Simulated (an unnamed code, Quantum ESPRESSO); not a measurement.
## ZnPt in the L10 ordering: electron–phonon coupling with Quantum ESPRESSO

What λ does ph.x give for ZnPt in the L10 ordering, and how does it hang on the broadening? The first relaxation steps of the session are not shown, so no cell shown is the starting entry, unless a step says so.

Main program and level: the unnamed code and Quantum ESPRESSO 7.5; DFT PBEsol, scalar-relativistic, plane waves, PAW, in the first sound run; inputs show where later runs differ.

The structure was built from a prototype and need not be the compound's stable phase.

## (1) The cell after earlier relaxation steps

It takes space group P4/mmm (No. 123, tetragonal). The conventional cell has a = 2.830 Å, b = 2.830 Å, c = 3.487 Å, α = 90.00°, β = 90.00°, γ = 90.00°. Pt has 8 Zn at 2.65 Å and 4 Pt at 2.83 Å nearest. Nearest to Zn lie 8 Pt at 2.65 Å and 4 Zn at 2.83 Å. Farther neighbours are not listed.

Coordinates:

```cif
data_structure
_symmetry_space_group_name_H-M 'P 1'
_symmetry_Int_Tables_number 1
_cell_length_a 2.8299
_cell_length_b 2.8299
_cell_length_c 3.4869
_cell_angle_alpha 90.000
_cell_angle_beta 90.000
_cell_angle_gamma 90.000
_cell_volume 27.92
loop_
_atom_site_label
_atom_site_type_symbol
_atom_site_fract_x
_atom_site_fract_y
_atom_site_fract_z
_atom_site_occupancy
Pt1 Pt 0.00000 0.00000 0.00000 1
Zn2 Zn 0.50000 0.50000 0.50000 1
```

## (2) Relaxing tightly for phonons

Residual forces and stress shift phonon frequencies, so the cell is relaxed again, with tight thresholds and the mesh and smearing of this input. Earlier relaxation steps are not shown.

Contents of input.yaml:

```yaml
crystal:
  lattice:
    - [2.8299407208, 0.0, 0.0]
    - [0.0, 2.8299407208, 0.0]
    - [0.0, 0.0, 3.4868535364]
  atoms:
    - { symbol: Pt, position: [0.0, 0.0, 0.0] }
    - { symbol: Zn, position: [0.5, 0.5, 0.5] }
kpoints:
  mp_grid: { grid: [10, 10, 8] }
hamiltonian:
  xc: pbesol
scf:
  occupations: { method: methfessel_paxton, width: 0.2 }
output:
  forces: true
  stress: true
  eigenvalues: true
relax:
  adjacent_minimum: "off"
  f_tol: 0.001
  max_steps: 60
  cell: { stress_tol: 0.01 }
```

Run with:

```
dft run input.yaml --threads 4 --pin off --max-ram 8192MiB --backend cpu --events-out ev --progress --plain --runs-dir out
```

Numbers of over 12 decimals in the logs are rounded to 6 here.

The program printed:

```text
[the first part of the log is left out]
  E_xc         = -397.855855
  E_vxc        = -357.345600  (∫ρ·V_xc dr)
  E_paw        = -11105.938534  (= ΣΔE_a)
  E_vpaw       = -684.946465  (= ΣTr[D̂ρ^β])
  E_aug_tail   = -0.000141  (compensation charges beyond the density's cutoff)
  E_ewald      = -3969.245630
  E_core_change = 1.084336  (= ΣΔE_core)
  E_smearing   = -0.000894  (= −TS)
  E_closure    = 0.000000  (closes the sum)
  Σ components = -15665.863810   (vs F -15665.863810, Δ=0.00e0)
--- Forces (eV/Å), atoms counted from 1 ---
  atom   1  Pt    -0.00000000    -0.00000000     0.00000000
  atom   2  Zn     0.00000000     0.00000000     0.00000000
  max |Σ_I F_I| component: 1.50e-29 eV/Å
--- Stress (GPa, compression-positive) ---
       -0.000054       0.000000       0.000000
        0.000000      -0.000054       0.000000
        0.000000       0.000000      -0.000530
  P = ⅓ Tr σ = -0.0002 GPa (-0.002 kbar)
--- Band table (eV; the first three rows and the last of 105) ---
  k-point 0: bands = ["-79.8733", "-34.0704", "-33.9872", "-33.9872", "7.7915", "10.6283", "10.7010", "11.5221", "11.5221", "11.7784", "13.7252", "14.4021", "16.9655", "16.9655", "17.5669", "20.8036", "26.9901", "26.9901", "27.5905"]
  k-point 1: bands = ["-79.8733", "-34.0731", "-33.9871", "-33.9871", "8.0245", "10.6866", "10.7460", "11.5391", "11.5391", "11.7855", "13.6732", "14.3120", "16.8114", "16.8114", "17.5556", "19.7583", "27.4457", "27.4457", "29.0261"]
  k-point 2: bands = ["-79.8732", "-34.0796", "-33.9868", "-33.9868", "8.6986", "10.8272", "10.8620", "11.5824", "11.5824", "11.8029", "13.5400", "13.9525", "16.4633", "16.4633", "17.5283", "18.0056", "28.6928", "28.6928", "31.8467"]
  k-point 104: bands = ["-79.8564", "-34.1700", "-34.1700", "-34.0487", "11.0272", "11.2383", "11.2383", "11.8572", "12.0781", "12.5773", "13.1939", "13.1939", "17.1641", "18.7507", "21.3205", "23.6876", "23.6876", "24.0544", "25.6075"]
--- Relaxed structure (3 steps of the walk, 3 accepted, 1 SCFs on fresh bases) ---
  F+E_penalty+E_count = -15665.86380974 eV   max|allowed force component| = 8.283e-30 eV/Å   (the final SCF, on the basis selected at the relaxed cell)
  cell:  # Å, volume = 27.9212 Å³
    - [2.829806, 0, 0.0]
    - [0, 2.829806, 0.0]
    - [0.0, 0.0, 3.486750]
  atoms:
    - { symbol: Pt, position: [0.0, 0, 0.0] }
    - { symbol: Zn, position: [0.5, 0.5, 0.500000] }
```

Run time: 2.6 s. Hardware: 4 threads of Arm Neoverse V2, shared host; peak memory 0.38 GiB.

Little changed from the start: no atom moved by 0.005 Å and no cell edge by 0.1 %.

This step gave:

```
pressure          : -2.13e-4 GPa
volume per atom   : 13.96 Å³
metallic on mesh  : yes
gap on the k-mesh : 0 eV
```

The largest force is now zero by symmetry and the largest stress component 5.3e-4 GPa.

## (3) Ground state with pw.x

ph.x needs a tightly converged ground state on the same k mesh; the cell is that of the step before.

This step: DFT PBEsol, scalar-relativistic, plane waves, GBRV ultrasoft pseudopotentials (Quantum ESPRESSO 7.5).

Contents of pw.in:

```
 &control
    calculation='scf',
    prefix='x',
    outdir='./tmp',
    pseudo_dir='./pseudo',
    tprnfor=.true.,
    tstress=.true.,
 /
 &system
    ibrav=6,
    celldm(1)=5.34755807,
    celldm(3)=1.23215174,
    nat=2,
    ntyp=2,
    ecutwfc=52.0,
    ecutrho=416.0,
    occupations='smearing',
    smearing='mv',
    degauss=0.01469973,
    nbnd=28,
 /
 &electrons
    conv_thr=1.0d-11,
    mixing_beta=0.5,
 /
ATOMIC_SPECIES
 Pt    195.0840  Pt.upf
 Zn     65.3800  Zn.upf
ATOMIC_POSITIONS crystal
 Pt     0.000000000   0.000000000   0.000000000
 Zn     0.500000000   0.500000000   0.500000000
K_POINTS automatic
 8 8 6 0 0 0
```

Run with:

```
OMP_NUM_THREADS=1 mpirun -n 4 pw.x -nk 4 -in pw.in > pw.x.log
```

The program printed:

```text
Program PWSCF v.7.5

     This program is part of the open-source Quantum ESPRESSO suite
     for quantum simulation of materials; please cite
         "P. Giannozzi et al., J. Phys.:Condens. Matter 21 395502 (2009);
         "P. Giannozzi et al., J. Phys.:Condens. Matter 29 465901 (2017);
         "P. Giannozzi et al., J. Chem. Phys. 152 154105 (2020);
     in publications or presentations arising from this work. More details at

     G-vector sticks info
     --------------------
     sticks:   dense  smooth     PW     G-vecs:    dense   smooth      PW
     Sum         949     481    145                27095     9535    1713

     Using Slab Decomposition

     bravais-lattice index     =            6
     lattice parameter (alat)  =       5.3476  a.u.
     unit-cell volume          =     188.4216 (a.u.)^3
     number of atoms/cell      =            2
     number of atomic types    =            2
     number of electrons       =        36.00
     number of Kohn-Sham states=           28
     kinetic-energy cutoff     =      52.0000  Ry
     charge density cutoff     =     416.0000  Ry
     scf convergence threshold =      1.0E-11
     mixing beta               =       0.5000
     number of iterations used =            8  plain     mixing
     Exchange-correlation= SLA  PW   PSX  PSC
                           (   1   4  10   8   0   0   0)

     celldm(1)=   5.347558  celldm(2)=   0.000000  celldm(3)=   1.232152
     celldm(4)=   0.000000  celldm(5)=   0.000000  celldm(6)=   0.000000

     crystal axes: (cart. coord. in units of alat)
               a(1) = (   1.000000   0.000000   0.000000 )
               a(2) = (   0.000000   1.000000   0.000000 )
               a(3) = (   0.000000   0.000000   1.232152 )

     reciprocal axes: (cart. coord. in units 2 pi/alat)
               b(1) = (  1.000000  0.000000  0.000000 )
               b(2) = (  0.000000  1.000000  0.000000 )
               b(3) = (  0.000000  0.000000  0.811588 )

     PseudoPot. # 1 for Pt read from file:
     ./pseudo/Pt.upf
     Pseudo is Ultrasoft + core correction, Zval = 16.0
     Using radial grid of  985 points,  6 beta functions with:
                l(1) =   0
                l(2) =   0
                l(3) =   1
                l(4) =   1
                l(5) =   2
                l(6) =   2
     Q(r) pseudized with  8 coefficients,  rinner =    1.300   1.300   1.300
                                                       1.300   1.300

     PseudoPot. # 2 for Zn read from file:
     ./pseudo/Zn.upf
     Pseudo is Ultrasoft, Zval = 20.0
     Using radial grid of  943 points,  6 beta functions with:
                l(1) =   0
                l(2) =   0
                l(3) =   1
                l(4) =   1
                l(5) =   2
                l(6) =   2
     Q(r) pseudized with  8 coefficients,  rinner =    1.100   1.100   1.100
                                                       1.100   1.100

     atomic species   valence    mass     pseudopotential
     Pt               16.00   195.08400     Pt( 1.00)
     Zn               20.00    65.38000     Zn( 1.00)

     16 Sym. Ops., with inversion, found

   Cartesian axes

     site n.     atom                  positions (alat units)
         1        Pt     tau(   1) = (   0.0000000   0.0000000   0.0000000  )
         2        Zn     tau(   2) = (   0.5000000   0.5000000   0.6160759  )

     number of k points=    60  Marzari-Vanderbilt smearing, width (Ry)=  0.0147
                       cart. coord. in units 2pi/alat
        k(    1) = (   0.0000000   0.0000000   0.0000000), wk =   0.0052083
        k(    2) = (   0.0000000   0.0000000   0.1352647), wk =   0.0104167
        k(    3) = (   0.0000000   0.0000000   0.2705295), wk =   0.0104167
        k(    4) = (   0.0000000   0.0000000  -0.4057942), wk =   0.0052083
        k(    5) = (   0.0000000   0.1250000   0.0000000), wk =   0.0208333
        k(    6) = (   0.0000000   0.1250000   0.1352647), wk =   0.0416667
        k(    7) = (   0.0000000   0.1250000   0.2705295), wk =   0.0416667
        k(    8) = (   0.0000000   0.1250000  -0.4057942), wk =   0.0208333
        k(    9) = (   0.0000000   0.2500000   0.0000000), wk =   0.0208333
        k(   10) = (   0.0000000   0.2500000   0.1352647), wk =   0.0416667
        k(   11) = (   0.0000000   0.2500000   0.2705295), wk =   0.0416667
        k(   12) = (   0.0000000   0.2500000  -0.4057942), wk =   0.0208333
        k(   13) = (   0.0000000   0.3750000   0.0000000), wk =   0.0208333
        k(   14) = (   0.0000000   0.3750000   0.1352647), wk =   0.0416667
        k(   15) = (   0.0000000   0.3750000   0.2705295), wk =   0.0416667
        k(   16) = (   0.0000000   0.3750000  -0.4057942), wk =   0.0208333
[...]
k(   53) = (   0.3750000  -0.5000000   0.0000000), wk =   0.0208333
        k(   54) = (   0.3750000  -0.5000000   0.1352647), wk =   0.0416667
        k(   55) = (   0.3750000  -0.5000000   0.2705295), wk =   0.0416667
        k(   56) = (   0.3750000  -0.5000000  -0.4057942), wk =   0.0208333
        k(   57) = (  -0.5000000  -0.5000000   0.0000000), wk =   0.0052083
        k(   58) = (  -0.5000000  -0.5000000   0.1352647), wk =   0.0104167
        k(   59) = (  -0.5000000  -0.5000000   0.2705295), wk =   0.0104167
        k(   60) = (  -0.5000000  -0.5000000  -0.4057942), wk =   0.0052083

     Dense  grid:    27095 G-vectors     FFT dimensions: (  36,  36,  45)

     Smooth grid:     9535 G-vectors     FFT dimensions: (  25,  25,  32)

     Initial potential from superposition of free atoms

     starting charge      35.4999, renormalised to      36.0000

     negative rho (up, down):  1.856E-01 0.000E+00
     Starting wfcs are   25 randomized atomic wfcs +    3 random wfcs

     Self-consistent Calculation

     iteration #  1     ecut=    52.00 Ry     beta= 0.50
     Davidson diagonalization with overlap
     ethr =  1.00E-02,  avg # of iterations =  4.8

     negative rho (up, down):  1.762E-01 0.000E+00

     total energy              =    -671.37429019 Ry
     estimated scf accuracy    <       1.30255929 Ry

     iteration #  2     ecut=    52.00 Ry     beta= 0.50
     Davidson diagonalization with overlap
     ethr =  3.62E-03,  avg # of iterations =  2.1

     negative rho (up, down):  1.763E-01 0.000E+00

     total energy              =    -671.79075957 Ry
     estimated scf accuracy    <       0.52668030 Ry

     iteration #  3     ecut=    52.00 Ry     beta= 0.50
     Davidson diagonalization with overlap
     ethr =  1.46E-03,  avg # of iterations =  2.0

[...]
17.1401  18.0318  18.3992  30.7710  30.7710  32.2755  33.8778  35.3960
    36.6030  36.6030  38.3893  40.6004

          k = 0.0000 0.0000-0.4058 (  1176 PWs)   bands (ev):

  -106.2130 -60.5379 -60.5379 -60.5218 -33.2555 -33.1662 -33.1662  11.5904
    11.6204  11.9767  12.5727  12.5727  12.7583  13.3783  14.2211  16.9208
    16.9208  17.3879  18.3796  31.8542  33.4328  33.4328  33.5130  33.7106
    33.7106  36.7231  41.4361  41.5372

          k = 0.0000 0.1250 0.0000 (  1205 PWs)   bands (ev):

  -106.2129 -60.5393 -60.5379 -60.5217 -33.2345 -33.1973 -33.1647   9.0479
    11.6433  11.7273  12.4119  12.4742  12.6766  14.7529  15.3921  17.1619
    17.8545  18.1334  22.7296  25.6678  28.5502  28.9019  34.4174  36.8533
    37.4125  39.2015  40.3661  40.9807

          k = 0.0000 0.1250 0.1353 (  1192 PWs)   bands (ev):

  -106.2129 -60.5393 -60.5379 -60.5217 -33.2390 -33.1971 -33.1645   9.4433
[...]
36.9599  38.7863  39.5717  42.1155

          k = 0.0000 0.1250 0.2705 (  1185 PWs)   bands (ev):

[...]
36.9628  37.2002  39.5428  41.7364

          k = 0.0000 0.1250-0.4058 (  1194 PWs)   bands (ev):

[...]
36.3232  38.5793  41.3594  42.1569

          k = 0.0000 0.2500 0.0000 (  1196 PWs)   bands (ev):

[...]
38.1962  40.6065  40.7344  41.1130

          k = 0.0000 0.2500 0.1353 (  1191 PWs)   bands (ev):

[...]
37.4677  40.4069  40.7294  41.5630

          k = 0.0000 0.2500 0.2705 (  1186 PWs)   bands (ev):

[...]
37.2710  37.7754  41.0074  42.2931

          k = 0.0000 0.2500-0.4058 (  1186 PWs)   bands (ev):

[...]
37.3835  39.3139  40.7954  42.3329

          k = 0.0000 0.3750 0.0000 (  1176 PWs)   bands (ev):

[...]
35.6777  38.2421  39.4786  42.5329

          k = 0.0000 0.3750 0.1353 (  1189 PWs)   bands (ev):

[...]
37.4357  37.5185  37.9612  42.8030

          k = 0.0000 0.3750 0.2705 (  1194 PWs)   bands (ev):

[...]
36.6412  38.0039  40.6933  42.3498

          k = 0.0000 0.3750-0.4058 (  1190 PWs)   bands (ev):

[...]
38.5275  39.8566  40.1953  41.7871

          k = 0.0000-0.5000 0.0000 (  1184 PWs)   bands (ev):

[...]
k = 0.0000-0.5000 0.1353 (  1192 PWs)   bands (ev):

[...]
k = 0.0000-0.5000 0.2705 (  1196 PWs)   bands (ev):

[...]
k = 0.0000-0.5000-0.4058 (  1184 PWs)   bands (ev):

[...]
k = 0.1250 0.1250 0.0000 (  1193 PWs)   bands (ev):

[...]
k = 0.1250 0.1250 0.1353 (  1191 PWs)   bands (ev):

[...]
k = 0.1250 0.1250 0.2705 (  1192 PWs)   bands (ev):

[...]
k = 0.1250 0.1250-0.4058 (  1176 PWs)   bands (ev):

[...]
k = 0.1250 0.2500 0.0000 (  1192 PWs)   bands (ev):

[...]
k = 0.1250 0.2500-0.4058 (  1190 PWs)   bands (ev):

[...]
k = 0.1250 0.3750-0.4058 (  1194 PWs)   bands (ev):

[...]
k = 0.1250-0.5000 0.0000 (  1194 PWs)   bands (ev):

[...]
k = 0.1250-0.5000 0.1353 (  1192 PWs)   bands (ev):

[...]
k = 0.1250-0.5000 0.2705 (  1192 PWs)   bands (ev):

[...]
k = 0.1250-0.5000-0.4058 (  1192 PWs)   bands (ev):

[...]
k = 0.2500 0.2500 0.1353 (  1194 PWs)   bands (ev):

[...]
k = 0.2500 0.2500 0.2705 (  1198 PWs)   bands (ev):

[...]
k = 0.2500 0.2500-0.4058 (  1188 PWs)   bands (ev):

[...]
k = 0.2500 0.3750 0.0000 (  1196 PWs)   bands (ev):

[...]
k = 0.2500 0.3750 0.1353 (  1198 PWs)   bands (ev):

[...]
k = 0.2500 0.3750 0.2705 (  1197 PWs)   bands (ev):

[...]
k = 0.2500 0.3750-0.4058 (  1196 PWs)   bands (ev):

[...]
k = 0.2500-0.5000 0.0000 (  1204 PWs)   bands (ev):

[...]
k = 0.2500-0.5000 0.1353 (  1198 PWs)   bands (ev):

[...]
k = 0.2500-0.5000 0.2705 (  1192 PWs)   bands (ev):

[...]
k = 0.2500-0.5000-0.4058 (  1192 PWs)   bands (ev):

[...]
k = 0.3750 0.3750 0.0000 (  1202 PWs)   bands (ev):

[...]
k = 0.3750 0.3750 0.1353 (  1205 PWs)   bands (ev):

[...]
k = 0.3750 0.3750 0.2705 (  1194 PWs)   bands (ev):

[...]
k = 0.3750 0.3750-0.4058 (  1200 PWs)   bands (ev):

[...]
k = 0.3750-0.5000 0.0000 (  1198 PWs)   bands (ev):

[...]
33.5417  38.2455  39.6743  40.6940

          k = 0.3750-0.5000 0.1353 (  1204 PWs)   bands (ev):

[...]
33.8011  38.4206  39.6105  41.2433

          k = 0.3750-0.5000 0.2705 (  1188 PWs)   bands (ev):

[...]
31.5466  40.4792  41.7434  44.2892

          k = 0.3750-0.5000-0.4058 (  1196 PWs)   bands (ev):

[...]
30.5583  42.3106  44.1885  45.7207

          k =-0.5000-0.5000 0.0000 (  1208 PWs)   bands (ev):

[...]
34.7322  37.6264  39.5398  39.5398

          k =-0.5000-0.5000 0.1353 (  1204 PWs)   bands (ev):

[...]
11.7340  11.8154  11.8154  13.0038  14.1583  15.7706  15.7706  17.0248
    19.6231  20.3509  20.3509  24.2387  24.7287  28.9515  30.4084  30.4084
    31.8779  38.9904  40.3170  40.3170

          k =-0.5000-0.5000 0.2705 (  1192 PWs)   bands (ev):

  -106.2120 -60.5464 -60.5464 -60.5204 -33.3491 -33.3491 -33.2119  11.8247
    12.0144  12.0144  12.2908  13.0047  13.8358  14.5991  14.5991  17.6454
    19.6302  22.7154  22.7154  22.8172  24.8158  28.3193  28.3457  28.3457
    29.3346  42.1533  42.1533  42.5412

          k =-0.5000-0.5000-0.4058 (  1192 PWs)   bands (ev):

  -106.2120 -60.5464 -60.5464 -60.5206 -33.3488 -33.3488 -33.2159  11.9574
    12.1602  12.1602  12.7712  13.0052  13.4765  14.1073  14.1073  18.0724
    19.6337  22.2320  24.5942  24.5942  24.9917  26.5248  26.5248  26.6664
    29.4328  43.5401  43.5401  46.5845

     the Fermi energy is    19.4864 ev

!    total energy              =    -671.88068005 Ry
     estimated scf accuracy    <          8.6E-12 Ry
     smearing contrib. (-TS)   =      -0.00024532 Ry
     internal energy E=F+TS    =    -671.88043473 Ry

     The total energy is F=E-TS. E is the sum of the following terms:
     one-electron contribution =    -368.17288107 Ry
     hartree contribution      =     208.82591960 Ry
     xc contribution           =     -98.53084442 Ry
     ewald contribution        =    -414.00262884 Ry

     convergence has been achieved in  10 iterations

     negative rho (up, down):  1.756E-01 0.000E+00

     Forces acting on atoms (cartesian axes, Ry/au):

     atom    1 type  1   force =     0.00000000    0.00000000    0.00000000
     atom    2 type  2   force =     0.00000000    0.00000000    0.00000000

     Total force =     0.000000     Total SCF correction =     0.000000

     Computing stress (Cartesian axis) and pressure

     negative rho (up, down):  1.756E-01 0.000E+00
          total   stress  (Ry/bohr**3)                   (kbar)     P=       -5.45
  -0.00005101   0.00000000   0.00000000           -7.50        0.00        0.00
   0.00000000  -0.00005101   0.00000000            0.00       -7.50        0.00
   0.00000000   0.00000000  -0.00000906            0.00        0.00       -1.33

     Writing all to output data dir ./tmp/x.save/ :
     XML data file, charge density, pseudopotentials, collected wavefunctions

   JOB DONE.
```

Hardware: 4 MPI ranks.

This step gave:

| Item | Value |
| --- | --- |
| pressure | -0.5443 GPa |

With these potentials, mesh and smearing the cell is at -0.54 GPa.

[end of part 1 of 6]

[Logs are printed without paths, hosts, clocks, repeated set-up lines and the standing remarks that a program may print on its own settings, such as how far it seeks lower states.]

[Hosts, paths, dates, database ids (printed as entryN), source tags and the programs' standing remarks are cut or masked in the printed files.]
